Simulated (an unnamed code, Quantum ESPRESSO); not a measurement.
# Thickness dependence of honeycomb InAs, part 4 of 7

What does each added layer of honeycomb InAs bring in screening, and what does it do to the gap?

Quantum ESPRESSO 7.5; plane-wave DFT, PBE, SG15 norm-conserving pseudopotentials; geometry by the unnamed code with PAW datasets.

So far. Step 6 (Potential by pp.x, 1 layer): The slope in the vacuum is 0.100 eV/Å for an applied 0.10 V/Å, as it should be. Step 7 (Bands along a path, 1 layer: no field): Along this path the valence top lies at K and the conduction bottom at Γ. The valence levels at K and Γ lie only 0.00 eV apart, so strain, functional or spin-orbit coupling can change their order.

## 9. Relaxation with the unnamed code, 2 layers

Level of this step: plane-wave DFT, PBE-D3(BJ), unnamed-code PAW (unnamed code).

System of this step: honeycomb InAs, 2 layers, AA' stacking. The cell holds 4 atoms: 2 As and 2 In. Cell: a = 4.360 Å, b = 4.360 Å, c = 21.620 Å, α = 90.0°, β = 90.0°, γ = 120.0°. It derives from InAs. Vacuum lies along c.

input.yaml

```yaml
crystal:
  lattice:
    - [4.36, 0.0, 0.0]
    - [-2.18, 3.7758707605, 0.0]
    - [0.0, 0.0, 21.62]
  atoms:
    - { symbol: As, position: [0.6666666667, 0.3333333333, 0.3931544866] }
    - { symbol: In, position: [0.3333333333, 0.6666666667, 0.4236817761] }
    - { symbol: As, position: [0.3333333333, 0.6666666667, 0.5763182239] }
    - { symbol: In, position: [0.6666666667, 0.3333333333, 0.6068455134] }
kpoints:
  mp_grid: { grid: [6, 6, 1] }
hamiltonian:
  xc: pbe
  dispersion: d3bj
scf:
  occupations: { method: fermi_dirac, width: 0.05 }
  convergence: { dr2_threshold: 1.0e-08 }
efield:
  axis: 3
  dipole_correction: true
  ramp_position: 0.97
  ramp_width: 0.04
relax:
  f_tol: 0.01
  cell: { fix: [c, alpha, beta] }
output:
  write_potential: true
  write_density: true
  volumetric_format: npy
```

Started as:

```
$ dft run input.yaml --threads 4 --pin off --max-ram 8192MiB --backend cpu --events-out ev --progress --plain --runs-dir out
```

Numbers of over 12 decimals in the logs are rounded to 6 here.

Log:

```text
[...]
Crystal: 4 atoms, lattice volume = 355.926 Å³
Basis set: ecut = 420 eV, 6991 PW (Γ), exchange–correlation on 60×60×300 points (8 copies of the dense FFT grid, shifted against one another)
Bands: 34, of which v1, the nominal top of the filled ones, is band 28 counted from 1 (27 counted from 0)
Symmetry: 6 space group operations
[...]
k-points: 7 of 36 (time reversal used)
[...]
SCF iter   1: F=—  HF=-20908.295940 eV  |F-HF|=—  |Δ(HF+E_count)|=         —  Δρ=2.54e-3  dr2=2.71e-1  ethr=1.77e-3  p=0.130 e·Å  D=6.60e-2 V/Å  ΔV_dip=-1.43 eV  dr2_dipole=9.94e-2  V_vac-E_F(+/−)=3.83/5.25 eV  ⟨swp⟩=7.0  Hψ=1083  notcnv=0
[...]
SCF iter  12: F=-20908.252353 eV  HF=-20908.252353 eV  |F-HF|=2.55e-9  |Δ(HF+E_count)|=   1.26e-8  Δρ=3.43e-7  dr2=5.17e-10  ethr=1.79e-11  p=0.191 e·Å  D=9.73e-2 V/Å  ΔV_dip=-2.10 eV  dr2_dipole=2.25e-12  V_vac-E_F(+/−)=3.40/5.50 eV  ⟨swp⟩=7.3  Hψ=1446  notcnv=0
SCF 1 converged in 12 iterations: F = -20908.252353 eV  dr2 = 5.17e-10
[...]
relax step   1: F+E_penalty+E_count = -20908.25235290 eV  Δ(F+E_penalty+E_count) = +0.000e0 eV  max|allowed force component| = 3.587e-1 eV/Å  Δτ_max = 0.0000 Å  P = -0.192 GPa  Ω = 355.926 Å³  fix = [c, alpha, beta]  reactions: c -0.437 GPa  (12 SCF iters, accepted)
Crystal: 4 atoms, lattice volume = 354.088 Å³
Basis set: ecut = 420 eV, 6943 PW (Γ), exchange–correlation on 60×60×300 points (8 copies of the dense FFT grid, shifted against one another)
[...]
SCF iter   8: F=-20908.331981 eV  HF=-20908.331981 eV  |F-HF|=2.82e-8  |Δ(HF+E_count)|=   1.23e-7  Δρ=9.91e-7  dr2=4.72e-9  ethr=1.79e-11  p=0.203 e·Å  D=1.04e-1 V/Å  ΔV_dip=-2.24 eV  dr2_dipole=1.68e-10  V_vac-E_F(+/−)=3.24/5.48 eV  ⟨swp⟩=7.3  Hψ=1614  notcnv=0
SCF 2 converged in 8 iterations: F = -20908.331981 eV  dr2 = 4.72e-9
[...]
relax step   2: F+E_penalty+E_count = -20908.33198083 eV  Δ(F+E_penalty+E_count) = -7.963e-2 eV  max|allowed force component| = 1.511e-1 eV/Å  Δτ_max = 0.1946 Å  P = -0.014 GPa  Ω = 354.088 Å³  energy of the carried Pulay correction = +1.177e-4 eV  fix = [c, alpha, beta]  reactions: c -0.241 GPa  (8 SCF iters, accepted)
Crystal: 4 atoms, lattice volume = 358.337 Å³
Basis set: ecut = 420 eV, 7051 PW (Γ), exchange–correlation on 60×60×300 points (8 copies of the dense FFT grid, shifted against one another)
[...]
SCF iter   8: F=-20908.324729 eV  HF=-20908.324729 eV  |F-HF|=1.65e-8  |Δ(HF+E_count)|=   8.75e-8  Δρ=9.42e-7  dr2=2.85e-9  ethr=1.79e-11  p=0.198 e·Å  D=1.00e-1 V/Å  ΔV_dip=-2.16 eV  dr2_dipole=4.87e-11  V_vac-E_F(+/−)=3.35/5.51 eV  ⟨swp⟩=9.6  Hψ=1617  notcnv=0
SCF 3 converged in 8 iterations: F = -20908.324729 eV  dr2 = 2.85e-9
relax step   3: F+E_penalty+E_count = -20908.32472916 eV  Δ(F+E_penalty+E_count) = +7.252e-3 eV  max|allowed force component| = 4.602e-1 eV/Å  Δτ_max = 0.1937 Å  P = +0.285 GPa  Ω = 358.337 Å³  energy of the carried Pulay correction = -1.534e-4 eV  fix = [c, alpha, beta]  (8 SCF iters, rejected (line search))
[... from here on, the SCF cycles and remarks between the steps are left out ...]
relax step   4: F+E_penalty+E_count = -20908.34782958 eV  Δ(F+E_penalty+E_count) = -1.585e-2 eV  max|allowed force component| = 1.170e-1 eV/Å  Δτ_max = 0.0932 Å  P = -0.012 GPa  Ω = 358.317 Å³  energy of the carried Pulay correction = -1.522e-4 eV  fix = [c, alpha, beta]  reactions: c -0.151 GPa  (8 SCF iters, accepted)
relax step   5: F+E_penalty+E_count = -20908.35768306 eV  Δ(F+E_penalty+E_count) = -9.853e-3 eV  max|allowed force component| = 4.839e-2 eV/Å  Δτ_max = 0.0973 Å  P = -0.022 GPa  Ω = 361.812 Å³  energy of the carried Pulay correction = -3.728e-4 eV  fix = [c, alpha, beta]  reactions: c -0.067 GPa  (8 SCF iters, accepted)
relax step   6: F+E_penalty+E_count = -20908.36563349 eV  Δ(F+E_penalty+E_count) = -7.950e-3 eV  max|allowed force component| = 1.015e-1 eV/Å  Δτ_max = 0.1118 Å  P = -0.002 GPa  Ω = 365.799 Å³  energy of the carried Pulay correction = -6.218e-4 eV  fix = [c, alpha, beta]  reactions: c -0.014 GPa  (8 SCF iters, accepted)
relax step   7: F+E_penalty+E_count = -20908.39932612 eV  Δ(F+E_penalty+E_count) = -3.369e-2 eV  max|allowed force component| = 2.792e-1 eV/Å  Δτ_max = 0.1587 Å  P = -0.017 GPa  Ω = 371.046 Å³  energy of the carried Pulay correction = -9.454e-4 eV  fix = [c, alpha, beta]  reactions: c -0.101 GPa  (8 SCF iters, accepted)
relax step   8: F+E_penalty+E_count = -20908.51305405 eV  Δ(F+E_penalty+E_count) = -1.137e-1 eV  max|allowed force component| = 5.720e-1 eV/Å  Δτ_max = 0.1968 Å  P = -0.068 GPa  Ω = 375.573 Å³  energy of the carried Pulay correction = -1.221e-3 eV  fix = [c, alpha, beta]  reactions: c -0.262 GPa  (8 SCF iters, accepted)
relax step   9: F+E_penalty+E_count = -20908.68263700 eV  Δ(F+E_penalty+E_count) = -1.696e-1 eV  max|allowed force component| = 6.532e-1 eV/Å  Δτ_max = 0.1949 Å  P = -0.139 GPa  Ω = 377.853 Å³  energy of the carried Pulay correction = -1.358e-3 eV  fix = [c, alpha, beta]  reactions: c -0.142 GPa  (8 SCF iters, accepted)
relax step  10: F+E_penalty+E_count = -20908.81651560 eV  Δ(F+E_penalty+E_count) = -1.339e-1 eV  max|allowed force component| = 3.790e-1 eV/Å  Δτ_max = 0.1949 Å  P = -0.140 GPa  Ω = 377.799 Å³  energy of the carried Pulay correction = -1.355e-3 eV  fix = [c, alpha, beta]  reactions: c +0.415 GPa  (8 SCF iters, accepted)
relax step  11: F+E_penalty+E_count = -20908.92047514 eV  Δ(F+E_penalty+E_count) = -1.040e-1 eV  max|allowed force component| = 3.256e-1 eV/Å  Δτ_max = 0.1980 Å  P = -0.562 GPa  Ω = 367.952 Å³  energy of the carried Pulay correction = -7.552e-4 eV  fix = [c, alpha, beta]  reactions: c -0.100 GPa  (8 SCF iters, accepted)
relax step  12: F+E_penalty+E_count = -20908.95661584 eV  Δ(F+E_penalty+E_count) = -3.614e-2 eV  max|allowed force component| = 9.990e-2 eV/Å  Δτ_max = 0.0429 Å  P = +0.343 GPa  Ω = 348.006 Å³  energy of the carried Pulay correction = +5.114e-4 eV  fix = [c, alpha, beta]  reactions: c +0.109 GPa  (8 SCF iters, accepted)
relax step  13: F+E_penalty+E_count = -20908.96436255 eV  Δ(F+E_penalty+E_count) = -7.747e-3 eV  max|allowed force component| = 8.756e-2 eV/Å  Δτ_max = 0.0106 Å  P = -0.079 GPa  Ω = 355.332 Å³  energy of the carried Pulay correction = +3.792e-5 eV  fix = [c, alpha, beta]  reactions: c -0.074 GPa  (7 SCF iters, accepted)
relax step  14: F+E_penalty+E_count = -20908.96516608 eV  Δ(F+E_penalty+E_count) = -8.035e-4 eV  max|allowed force component| = 4.073e-2 eV/Å  Δτ_max = 0.0188 Å  P = +0.016 GPa  Ω = 354.815 Å³  energy of the carried Pulay correction = +7.101e-5 eV  fix = [c, alpha, beta]  reactions: c +0.041 GPa  (6 SCF iters, accepted)
relax step  15: F+E_penalty+E_count = -20908.96539900 eV  Δ(F+E_penalty+E_count) = -2.329e-4 eV  max|allowed force component| = 2.339e-3 eV/Å  Δτ_max = 0.0073 Å  P = +0.000 GPa  Ω = 354.445 Å³  energy of the carried Pulay correction = +9.472e-5 eV  fix = [c, alpha, beta]  reactions: c +0.000 GPa  (6 SCF iters, accepted)
[...]
SCF iter   1: F=—  HF=-20908.965272 eV  |F-HF|=—  |Δ(HF+E_count)|=         —  Δρ=3.47e-6  dr2=9.69e-9  ethr=1.85e-7  p=-0.000 e·Å  D=-9.98e-6 V/Å  ΔV_dip=0.00 eV  dr2_dipole=1.45e-12  V_vac-E_F(+/−)=5.11/5.11 eV  ⟨swp⟩=3.9  Hψ=1739  notcnv=0
[...]
eigensolver tolerance schedule: the retry pair's looser diagonalisation over-reported the residual by 10714.30 of it (diagonalisation noise at 1.79 of the residual, at the tolerance the schedule requests for it); recorded, not acted on — ethr = c·dr2/N_el stays at c = 1.0e-1
[...]
SCF iter   2: F=—  HF=-20908.965305 eV  |F-HF|=—  |Δ(HF+E_count)|=   3.28e-5  Δρ=1.58e-6  dr2=8.21e-9  ethr=1.73e-11  p=-0.000 e·Å  D=-9.46e-6 V/Å  ΔV_dip=0.00 eV  dr2_dipole=1.30e-11  V_vac-E_F(+/−)=5.11/5.11 eV  ⟨swp⟩=10.1  Hψ=2111  notcnv=0
SCF iter   3: F=-20908.965305 eV  HF=-20908.965305 eV  |F-HF|=7.68e-10  |Δ(HF+E_count)|=   2.21e-9  Δρ=4.34e-7  dr2=1.57e-9  ethr=1.47e-11  p=-0.000 e·Å  D=-1.01e-5 V/Å  ΔV_dip=0.00 eV  dr2_dipole=3.46e-12  V_vac-E_F(+/−)=5.11/5.11 eV  ⟨swp⟩=6.4  Hψ=1515  notcnv=0
SCF 16 converged in 3 iterations: F = -20908.965305 eV  dr2 = 1.57e-9
relax step  16: F+E_penalty+E_count = -20908.96530519 eV  Δ(F+E_penalty+E_count) = +9.381e-5 eV  max|allowed force component| = 2.352e-3 eV/Å  Δτ_max = 0.0000 Å  P = +0.001 GPa  Ω = 354.445 Å³  fix = [c, alpha, beta]  reactions: c +0.001 GPa  stress off target by 7.23e-4 GPa on what of the cell is left free  SCF on the basis re-selected at this cell (its energy is not comparable with the rows above)  (3 SCF iters)
basis re-selected at this cell: Δ(F+E_penalty+E_count) = +9.381e-5 eV, ΔP = +0.000 GPa vs the last step (what re-selecting the basis moved, of the pressure what is left beyond the Pulay correction that the steps carried, after the strain that the cell walked since its last selection, with what the two solves' SCF thresholds leave and, on support functions, any second-order correction that the steps lacked; it is no m [...]
SCF converged after 3 iterations
Free energy (F): -20908.965305 eV
[...]
Internal energy: -20908.960979 eV  (E = F + TS)
E sigma→0 (E₀):  -20908.963142 eV
Entropy (-TS):   -0.004326 eV (-1.081 meV/atom)
Fermi energy:    -1.107620 eV
Dipole field:    D = -0.000008 V/Å  (p = -0.000016 e·Å, saw-weighted, corrected)
Work function:   Φ+ = 5.1093 eV   Φ− = 5.1091 eV
[...]
--- Forces (eV/Å), atoms counted from 1 ---
  atom   1  As     0.00000000     0.00000000    -0.00122856
  atom   2  In     0.00000000    -0.00000000    -0.00172221
  atom   3  As     0.00000000    -0.00000000     0.00059841
  atom   4  In     0.00000000     0.00000000     0.00235124
  max |Σ_I F_I| component: 1.12e-6 eV/Å
--- Stress (GPa, compression-positive) ---
        0.000723       0.000000       0.000000
        0.000000       0.000723       0.000000
        0.000000       0.000000       0.000776
  P = ⅓ Tr σ = 0.0007 GPa (0.007 kbar)
--- Band table (eV; the first three rows and the last of 7) ---
  k-point 0: bands = [... 24 lower, -1.8670, -1.8425, -1.3283, -1.1103, -1.1103, -0.1080, 2.4980, 3.0823, ... 2 higher]
  k-point 1: bands = [... 24 lower, -2.5809, -2.2917, -1.6476, -1.4080, 0.2159, 1.0606, 2.1799, 2.9405, ... 2 higher]
  k-point 2: bands = [... 24 lower, -3.4869, -2.9282, -1.8923, -1.7560, 0.2658, 1.0474, 1.7478, 2.9218, ... 2 higher]
  k-point 6: bands = [... 24 lower, -4.6380, -3.3091, -2.5602, -2.5601, 1.6077, 1.6079, 2.3105, 4.1689, ... 2 higher]
--- Relaxed structure (15 steps of the walk, 14 accepted, 1 SCFs on fresh bases) ---
[...]
cell:  # Å, volume = 354.4454 Å³
    - [4.350924, 0, 0]
    - [-2.175462, 3.768011, 0]
    - [0, 0, 21.62]
  atoms:
    - { symbol: As, position: [0.666667, 0.333333, 0.410313] }
    - { symbol: In, position: [0.333333, 0.666667, 0.451564] }
    - { symbol: As, position: [0.333333, 0.666667, 0.589691] }
    - { symbol: In, position: [0.666667, 0.333333, 0.548433] }
```

Run time: 35 s. Hardware: 4 threads of Arm Neoverse V1, shared host; peak memory 0.63 GiB; 2.2 min of CPU time.

Step by step:

| step | energy less that of the first step (eV) | largest force component (eV/Å) | pressure (GPa) | volume (Å³) |
| --- | --- | --- | --- | --- |
| 1 | 0.0000 | 0.3587 | -0.19 | 355.93 |
| 2 | -0.0796 | 0.1511 | -0.01 | 354.09 |
| 3 | -0.0724 | 0.4602 | 0.29 | 358.34 |
| 4 | -0.0955 | 0.1170 | -0.01 | 358.32 |
| 5 | -0.1053 | 0.0484 | -0.02 | 361.81 |
| 6 | -0.1133 | 0.1015 | 0.00 | 365.80 |
| 7 | -0.1470 | 0.2792 | -0.02 | 371.05 |
| 8 | -0.2607 | 0.5720 | -0.07 | 375.57 |
| 9 | -0.4303 | 0.6532 | -0.14 | 377.85 |
| 10 | -0.5642 | 0.3790 | -0.14 | 377.80 |
| 11 | -0.6681 | 0.3256 | -0.56 | 367.95 |
| 12 | -0.7043 | 0.0999 | 0.34 | 348.01 |
| 13 | -0.7120 | 0.0876 | -0.08 | 355.33 |
| 14 | -0.7128 | 0.0407 | 0.02 | 354.82 |
| 15 | -0.7130 | 0.0023 | 0.00 | 354.45 |
| 16* | -0.7130 | 0.0024 | 0.00 | 354.45 |

Relaxation steps marked * repeat the geometry before them on a plane-wave basis chosen anew for their cell, so energy and pressure can jump there. Relaxation step 3 was tried and not accepted.

Forces are held to the 6 operations that the run works with; a distortion that breaks them can't arise in this run.

| cell as run | before | after | change |
| --- | --- | --- | --- |
| a (Å) | 4.360 | 4.351 | -0.2 % |
| b (Å) | 4.360 | 4.351 | -0.2 % |

The atoms that moved most (Å, along periodic axes as changes of fractional coordinates times the final cell, across vacuum about the mean position):

| atom | dx | dy | dz | length |
| --- | --- | --- | --- | --- |
| In4 | 0.000 | 0.000 | -1.263 | 1.263 |
| In2 | 0.000 | 0.000 | 0.603 | 0.603 |
| As1 | 0.000 | 0.000 | 0.371 | 0.371 |
| As3 | 0.000 | 0.000 | 0.289 | 0.289 |

Final coordinates:

```xyz
4
Lattice="4.3509 0.0000 0.0000 -2.1755 3.7680 0.0000 0.0000 0.0000 21.6200" Properties=species:S:1:pos:R:3
As    2.1755    1.2560    8.8710
In    0.0000    2.5120    9.7628
As    0.0000    2.5120   12.7491
In    2.1755    1.2560   11.8571
```

This step gave:

| Item | Value |
| --- | --- |
| free energy | -20908.9653 eV |
| energy at zero smearing | -20908.9631 eV |
| smearing term TS | 0.004326 eV |
| Fermi energy | -1.108 eV |
| work function of the upper face | 5.109 eV |
| work function of the lower face | 5.109 eV |
| dipole along the normal | -1.62e-5 e·Å |

## 10. SCF with pw.x, 2 layers: no field

Level of this step: plane-wave DFT, PBE, SG15 norm-conserving pseudopotentials (Quantum ESPRESSO 7.5).

n2.f0.in

```
&control
  prefix = 'n2.f0'
  outdir = './out'
  pseudo_dir = './pseudo'
  calculation = 'scf'
  tprnfor = .true.
  tefield = .true.
  dipfield = .true.
/
&system
  ibrav = 0
  nat = 4
  ntyp = 2
  ecutwfc = 60
  ecutrho = 240
  occupations = 'smearing'
  smearing = 'fd'
  degauss = 0.004
  edir = 3
  emaxpos = 0.97
  eopreg = 0.04
  eamp = 0.0
  nbnd = 22
/
&electrons
  conv_thr = 1e-09
  mixing_beta = 0.4
  electron_maxstep = 120
  mixing_mode = 'plain'
/
ATOMIC_SPECIES
  As  74.9216  As_ONCV_PBE-1.2.upf
  In  114.8180  In_ONCV_PBE-1.2.upf
CELL_PARAMETERS angstrom
  4.35092392774038 0.00000000000000 -0.00000000000000
  -2.17546196387019 3.76801065135674 0.00000000000000
  -0.00000000000000 0.00000000000000 21.62000000000000
ATOMIC_POSITIONS crystal
  As  0.666666666667 0.333333333333 0.410312775618
  In  0.333333333333 0.666666666667 0.451563590260
  As  0.333333333333 0.666666666667 0.589690681314
  In  0.666666666667 0.333333333333 0.548432952807
K_POINTS automatic
  6 6 1 0 0 0
```

Started as:

```
$ OMP_NUM_THREADS=1 mpirun -n 4 pw.x -nk 2 -in n2.f0.in > n2.f0.out
```

Log:

```text
[banner, memory and clock lines left out]
Program PWSCF v.7.5 starts
[...]
number of electrons       =        36.00
     number of Kohn-Sham states=           22
     kinetic-energy cutoff     =      60.0000  Ry
     charge density cutoff     =     240.0000  Ry
[...]
number of k points=    20  Fermi-Dirac smearing, width (Ry)=  0.0040
[...]
Dense  grid:   150183 G-vectors     FFT dimensions: (  45,  45, 216)
[...]
negative rho (up, down):  4.430E-04 0.000E+00
[...]
Starting wfcs are random
[...]
negative rho (up, down):  6.312E-05 0.000E+00
[...]
estimated scf accuracy    <       0.23972097 Ry
[...]
negative rho (up, down):  3.739E-05 0.000E+00
[...]
estimated scf accuracy    <       0.06167391 Ry
[...]
negative rho (up, down):  1.578E-05 0.000E+00
[...]
estimated scf accuracy    <       0.00667540 Ry
[...]
negative rho (up, down):  1.959E-06 0.000E+00
[...]
estimated scf accuracy    <       0.00145969 Ry
[...]
negative rho (up, down):  8.765E-07 0.000E+00
[...]
estimated scf accuracy    <       0.00359945 Ry
[...]
estimated scf accuracy    <       0.00016779 Ry
[...]
estimated scf accuracy    <       0.00001333 Ry
[...]
estimated scf accuracy    <       0.00000055 Ry
[...]
estimated scf accuracy    <       0.00000031 Ry
[...]
estimated scf accuracy    <       0.00000007 Ry
[...]
Total length         39.2216 bohr
[...]
estimated scf accuracy    <          5.4E-09 Ry
[...]
Computed dipole along edir(3) :
        Dipole               -0.0000 Ry au,         -0.0001 Debye
        Dipole field         -0.0000 Ry au,
        Potential amp.        0.0000 Ry
        Total length         39.2216 bohr
[...]
the Fermi energy is    -1.3097 ev
!    total energy              =    -234.54563467 Ry
     estimated scf accuracy    <          2.5E-10 Ry
     smearing contrib. (-TS)   =      -0.00036174 Ry
     internal energy E=F+TS    =    -234.54527293 Ry
[...]
one-electron contribution =   -1189.60232726 Ry
     hartree contribution      =     602.11624054 Ry
     xc contribution           =     -34.23424144 Ry
     ewald contribution        =     387.17505523 Ry
     electric field correction =       0.00000000 Ry
     convergence has been achieved in  12 iterations
[...]
Total force =     0.006674     Total SCF correction =     0.000052
[...]
```

Numbers from this step:

| Item | Value |
| --- | --- |
| free energy | -3191.1559 eV |
| energy at zero smearing | -3191.1535 eV |
| Fermi energy | -1.310 eV |
| dipole along the normal | -2.08e-5 e·Å |
| valence top, on the run's zero | -1.314 eV |
| conduction bottom, on the run's zero | -1.314 eV |
| gap by band count | 8.18e-8 eV |

By band count these two levels touch or overlap: there is no gap, and they are no band edges.

## 11. Potential by pp.x, 2 layers

n2.f0.pot.in

```
&inputpp
  prefix = 'n2.f0'
  outdir = './out'
  filplot = 'n2.f0.pot.dat'
  plot_num = 11
/
```

Started as:

```
$ OMP_NUM_THREADS=1 mpirun -n 4 pp.x -in n2.f0.pot.in > n2.f0.pot.out
```

Numbers from this step:

- work function of the upper face: 5.102 eV
- slope of the potential above: 3.95e-5 eV/Å
- upper vacuum line continued to the top atoms, over the Fermi level: 5.102 eV
- work function of the lower face: 5.102 eV
- slope of the potential below: -3.19e-5 eV/Å
- lower vacuum line continued to the bottom atoms, over the Fermi level: 5.102 eV

## 12. Ground state, 2 layers: field 0.1 V/Å

n2.f1.in, as its differences from the input of step 10:

```diff
@@ -1,3 +1,3 @@
 &control
-  prefix = 'n2.f0'
+  prefix = 'n2.f1'
   outdir = './out'
@@ -21,3 +21,3 @@
   eopreg = 0.04
-  eamp = 0.0
+  eamp = 0.00194469
   nbnd = 22
@@ -29,2 +29,3 @@
   mixing_mode = 'plain'
+  startingpot = 'file'
 /
```

Started as:

```
$ cp -r out/n2.f0.save out/n2.f1.save
$ OMP_NUM_THREADS=1 mpirun -n 4 pw.x -nk 2 -in n2.f1.in > n2.f1.out
```

Log:

```text
[banner, memory and clock lines left out]
Program PWSCF v.7.5 starts
[...]
number of electrons       =        36.00
     number of Kohn-Sham states=           22
     kinetic-energy cutoff     =      60.0000  Ry
     charge density cutoff     =     240.0000  Ry
[...]
number of k points=    20  Fermi-Dirac smearing, width (Ry)=  0.0040
[...]
Dense  grid:   150183 G-vectors     FFT dimensions: (  45,  45, 216)
     The initial density is read from file :
[...]
Starting wfcs are random
[...]
estimated scf accuracy    <       0.02468542 Ry
[...]
estimated scf accuracy    <       0.34298431 Ry
[...]
estimated scf accuracy    <       0.00013000 Ry
[...]
estimated scf accuracy    <       0.00000331 Ry
[...]
estimated scf accuracy    <       0.00000037 Ry
[...]
estimated scf accuracy    <       0.00000007 Ry
[...]
estimated scf accuracy    <       0.00000006 Ry
[...]
estimated scf accuracy    <          5.2E-09 Ry
[...]
Computed dipole along edir(3) :
        Dipole                0.1067 Ry au,          0.2711 Debye
        Dipole field          0.0006 Ry au,
        E field amplitude [Ha a.u.]:  1.9447E-03
        Potential amp.        0.1086 Ry
        Total length         39.2216 bohr
[...]
the Fermi energy is    -1.2949 ev
!    total energy              =    -234.54584197 Ry
     estimated scf accuracy    <          1.2E-10 Ry
     smearing contrib. (-TS)   =      -0.00036167 Ry
     internal energy E=F+TS    =    -234.54548030 Ry
[...]
one-electron contribution =   -1189.60038144 Ry
     hartree contribution      =     602.11439187 Ry
     xc contribution           =     -34.23419085 Ry
     ewald contribution        =     387.17505523 Ry
     electric field correction =      -0.00035511 Ry
     convergence has been achieved in   9 iterations
[...]
Total force =     0.006783     Total SCF correction =     0.000051
[...]
```

This step gave:

* free energy: -3191.1587 eV
* energy at zero smearing: -3191.1563 eV
* Fermi energy: -1.295 eV
* dipole along the normal: 0.05644 e·Å
* valence top, on the run's zero: -1.299 eV
* conduction bottom, on the run's zero: -1.299 eV
* gap by band count: 1.17e-7 eV

By band count these two levels touch or overlap: there is no gap, and they are no band edges.

(Continued in part 5 of 7.)

[Logs are printed without paths, hosts, clocks, repeated set-up lines and the standing remarks that a program may print on its own settings, such as how far it seeks lower states.]

[Hosts, paths, dates, database ids (printed as entryN), source tags and the programs' standing remarks are cut or masked in the printed files.]

[Maps of the electrostatic potential energy from the unnamed code leave out the sawtooth potential of an applied field or a dipole correction, so their vacuum need not be flat; planar profiles and work functions include it.]
